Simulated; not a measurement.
# Magnetoresistance across the layers: Ag(100) / 4 Fe(100) / 7 Ag(100) / 4 Fe(100) / Ag(100), part 2 of 2

How do magnetoresistance and coupling change with the spacer in Ag(100) / 4 Fe(100) / 7 Ag(100) / 4 Fe(100) / Ag(100)?

unnamed code; plane-wave DFT, PBE, PAW files, collinear spin; ballistic transport by layer matching (Landauer), zero bias; PAW set soft_1.

So far, magnetoresistance (%): step 4 (magnetoresistance, 7-layer spacer) 64.7; step 8 (Ag(100) / 4 Fe(100) / 8 Ag(100) / 4 Fe(100) / Ag(100), spacer …) 64.4.

In doubt: warnings of the run leave room for a lower electronic state (step 3), so energies may not be the lowest and differences between runs may mislead.

## (9) Coupling energy, 8-layer spacer

This step: plane-wave DFT, PBE, PAW files, collinear spin; ballistic transport by layer matching (Landauer), zero bias; (E parallel - E antiparallel) / 2A, printed in mJ/m^2; PAW set soft_1.

Numbers from this step:

```yaml
e_parallel_less_e_antiparallel: -0.002537 eV
coupling_of_the_two_films: -2.435 mJ/m²
```

The parallel state lies lower, by 2.5 meV per cell.

## (10) Parallel, 9-layer spacer, spacer layers 9

The spacer grows to 9 layers, parallel moments first.

This step: plane-wave DFT, PBE, PAW files, collinear spin; ballistic transport by layer matching (Landauer), zero bias; PAW set soft_1.

System of this step: Ag(100) / 4 Fe(100) / 9 Ag(100) / 4 Fe(100) / Ag(100). The cell holds 26 atoms: 18 Ag and 8 Fe. Cell: a = 2.889 Å, b = 2.889 Å, c = 48.061 Å, α = 90.0°, β = 90.0°, γ = 90.0°. It derives from Ag and Fe. Regions: lead, 9 atoms (9 Ag); films, 17 atoms (8 Fe and 9 Ag). The structure is stacked along c, and the current runs across the ab planes.

The input, input.yaml:

```yaml
crystal:
  lattice:
    - [2.8893797293, 0.0, 0.0]
    - [0.0, 2.8893797293, 0.0]
    - [0.0, 0.0, 48.0609305215]
  atoms:
    - { symbol: Ag, position: [0.0, 0.0, 0.0212553105] }
    - { symbol: Ag, position: [0.5, 0.5, 0.0637659314] }
    - { symbol: Ag, position: [0.0, 0.0, 0.1062765524] }
    - { symbol: Ag, position: [0.5, 0.5, 0.1487871733] }
    - { symbol: Fe, position: [0.0, 0.0, 0.1847180352], spin: 3.0 }
    - { symbol: Fe, position: [0.5, 0.5, 0.2140691381], spin: 3.0 }
    - { symbol: Fe, position: [0.0, 0.0, 0.243420241], spin: 3.0 }
    - { symbol: Fe, position: [0.5, 0.5, 0.2727713438], spin: 3.0 }
[... 14 atom lines left out ...]
    - { symbol: Ag, position: [0.0, 0.0, 0.8512128267] }
    - { symbol: Ag, position: [0.5, 0.5, 0.8937234476] }
    - { symbol: Ag, position: [0.0, 0.0, 0.9362340686] }
    - { symbol: Ag, position: [0.5, 0.5, 0.9787446895] }
magnetization:
  spin_polarized: true
kpoints:
  mp_grid: { grid: [14, 14, 1] }
hamiltonian:
  xc: pbe
  pseudopotentials: { kind: paw, paw: { folder: soft_1 } }
scf:
  occupations: { method: fermi_dirac, width: 0.05 }
output:
  transmission:
    leads: [[0, 1]]
    kmesh: [22, 22]
    e_range: [-0.27, 0.27]
    de: 0.036
  write_potential: true
  write_density: true
  volumetric_format: npy
```

The run is started by

```console
$ dft run input.yaml --threads 8 --pin off --max-ram 15360MiB --backend cpu --events-out ev --progress --plain --runs-dir out
```

The job ended after 4.8 min (8 threads of Intel Xeon at 2.70GHz, shared host; peak memory 7.8 GiB).

Numbers from this step:

```
free energy                                                                : -172472.5215 eV
energy at zero smearing                                                    : -172472.4581 eV
Fermi energy                                                               : 17.45 eV
magnetization                                                              : 21.21 μB
absolute magnetization                                                     : 22.33 μB
step of the lead's potential                                               : 3.7 meV
ballistic conductance of the lead                                          : 8.53e14 S/m²
lead conductance per cell                                                  : 0.9196 G₀
conductance of the junction                                                : 4.89e14 S/m²
junction conductance per cell                                              : 0.5270 G₀
estimated errors of the junction's conductance                             : 0.6, 0, 5.5, 1.1, 4.1 % (energy step, band edges, k-mesh, leads' steps, distance from neutral)
area resistance that the stack adds (contact term taken off, spin by spin) : 0.3084 fΩ m²
```

Per spin. Transmission, zone mean against energy, zero at the Fermi level:

```csv
energy (eV),T up,T down
-0.270,0.735,0.151
-0.234,0.753,0.119
-0.198,0.767,0.136
-0.162,0.782,0.0954
-0.126,0.782,0.0650
-0.090,0.786,0.0919
-0.054,0.791,0.177
-0.018,0.804,0.273
0.018,0.816,0.266
0.054,0.815,0.276
0.090,0.814,0.367
0.126,0.811,0.301
0.162,0.810,0.285
0.198,0.801,0.268
0.234,0.812,0.268
0.270,0.830,0.275
```

The conductance of the junction is 4.9e14 S/m², 1.6 times the 3.0e14 S/m² of the last finished run.

## (11) Antiparallel, 9-layer spacer, spacer layers 9, alignment antiparallel

Changes to input.yaml since step 10:

```diff
@@ -23,6 +23,6 @@
     - { symbol: Ag, position: [0.0, 0.0, 0.6487871733] }
-    - { symbol: Fe, position: [0.5, 0.5, 0.6847180352], spin: 3.0 }
-    - { symbol: Fe, position: [0.0, 0.0, 0.7140691381], spin: 3.0 }
-    - { symbol: Fe, position: [0.5, 0.5, 0.743420241], spin: 3.0 }
-    - { symbol: Fe, position: [0.0, 0.0, 0.7727713438], spin: 3.0 }
+    - { symbol: Fe, position: [0.5, 0.5, 0.6847180352], spin: -3.0 }
+    - { symbol: Fe, position: [0.0, 0.0, 0.7140691381], spin: -3.0 }
+    - { symbol: Fe, position: [0.5, 0.5, 0.743420241], spin: -3.0 }
+    - { symbol: Fe, position: [0.0, 0.0, 0.7727713438], spin: -3.0 }
     - { symbol: Ag, position: [0.5, 0.5, 0.8087022057] }
```

The job ended after 3.9 min (8 threads; peak memory 7.4 GiB).

This step gave:

```
free energy                                                                : -172472.5221 eV
energy at zero smearing                                                    : -172472.4594 eV
absolute magnetization                                                     : 22.26 μB
step of the lead's potential                                               : 2.3 meV
ballistic conductance of the lead                                          : 8.54e14 S/m²
lead conductance per cell                                                  : 0.9197 G₀
conductance of the junction                                                : 2.98e14 S/m²
junction conductance per cell                                              : 0.3210 G₀
estimated errors of the junction's conductance                             : 1.2, 0, 10.1, 3.6, 12.6 % (energy step, band edges, k-mesh, leads' steps, distance from neutral)
area resistance that the stack adds (contact term taken off, spin by spin) : 2.185 fΩ m²
```

Per spin. Transmission, zone mean, T up = T down against energy, zero at the Fermi level:

| energy (eV) | transmission, zone mean, T up = T down |
| --- | --- |
| -0.270 | 0.190 |
| -0.234 | 0.171 |
| -0.198 | 0.157 |
| -0.162 | 0.153 |
| -0.126 | 0.161 |
| -0.090 | 0.184 |
| -0.054 | 0.233 |
| -0.018 | 0.299 |
| 0.018 | 0.370 |
| 0.054 | 0.374 |
| 0.090 | 0.400 |
| 0.126 | 0.353 |
| 0.162 | 0.348 |
| 0.198 | 0.308 |
| 0.234 | 0.311 |
| 0.270 | 0.330 |

The conductance of the junction is 3.0e14 S/m², 39 % under the 4.9e14 S/m² of the last finished run.

## (12) All levels side by side

Times are for 8 threads of Intel Xeon at 2.70GHz, shared host. The series side by side:

```csv
no.,spacer layers,alignment,conductance of the junction (S/m²),magnetization (μB),time,memory (GiB)
1,7,parallel,4.93e14,20.93,4.7 min,6.7
2,7,antiparallel,2.99e14,-1.04e-7,6.8 min,7.0
3,8,parallel,4.98e14,20.92,4.2 min,6.7
4,8,antiparallel,3.03e14,0,3.3 min,6.4
5,9,parallel,4.89e14,21.21,4.8 min,7.8
6,9,antiparallel,2.98e14,0,3.9 min,7.4
```

## (13) Magnetoresistance, 9-layer spacer

This step: plane-wave DFT, PBE, PAW files, collinear spin; ballistic transport by layer matching (Landauer), zero bias; (parallel - antiparallel) / antiparallel conductance; PAW set soft_1.

This step gave:

* parallel: 4.89e14
* antiparallel: 2.98e14
* magnetoresistance: 64.17 %

Parallel films pass 0.489 and antiparallel ones 0.298×10¹⁵ S/m², a magnetoresistance of 64 %: one spin passes both films easily only when they are parallel.

## (14) Coupling energy, 9-layer spacer

This step: plane-wave DFT, PBE, PAW files, collinear spin; ballistic transport by layer matching (Landauer), zero bias; (E parallel - E antiparallel) / 2A, printed in mJ/m^2; PAW set soft_1.

This step gave:

* E parallel less E antiparallel: 0.001287 eV
* coupling of the two films: 1.235 mJ/m²

The antiparallel state lies lower, by 1.3 meV per cell.

## (15) Magnetoresistance against the spacer

This step: plane-wave DFT, PBE, PAW files, collinear spin; ballistic transport by layer matching (Landauer), zero bias; against the spacer's thickness; PAW set soft_1.

Table of magnetoresistance by spacer:

| spacer (layers) | magnetoresistance (%) |
| --- | --- |
| 7.000 | 64.7 |
| 8.000 | 64.4 |
| 9.000 | 64.2 |

## (16) Coupling against the spacer

Table of coupling of the two films by spacer:

```csv
spacer (layers),coupling of the two films (mJ/m²)
7.000,-16.3
8.000,-2.43
9.000,1.23
```

## (17) What came out

- magnetoresistance, 7 spacer layers: 64.7 %
- magnetoresistance, 8 spacer layers: 64.4 %
- magnetoresistance, 9 spacer layers: 64.2 %
- E parallel less E antiparallel, 7 spacer layers: -17.0 meV
- E parallel less E antiparallel, 8 spacer layers: -2.54 meV
- E parallel less E antiparallel, 9 spacer layers: 1.29 meV

The ballistic magnetoresistance lies between 64 and 65 % over these spacers. The energy difference changes sign 1 time along the series. Oscillations are known from such multilayers, but so few spacers, one k-point along the stack and the coupling across the lead don't show one. The cell repeats, so the films also couple across the lead, and with one k-point along the stack and this mesh differences under about 1 meV aren't converged. Interfaces are ideal and not relaxed. One magnetic start was tried for each arrangement, and the two spins conduct in parallel without mixing. The program's error estimates for the conductances, leads' steps apart, run from 5.5 to 13 %. Fe(100) is stretched by 0.80 % in plane to fit Ag(100), at its own atomic volume.

[Logs are printed without paths, hosts, clocks, repeated set-up lines and the standing remarks that a program may print on its own settings, such as how far it seeks lower states.]

[Hosts, paths, dates, database ids (printed as entryN), source tags and the programs' standing remarks are cut or masked in the printed files.]
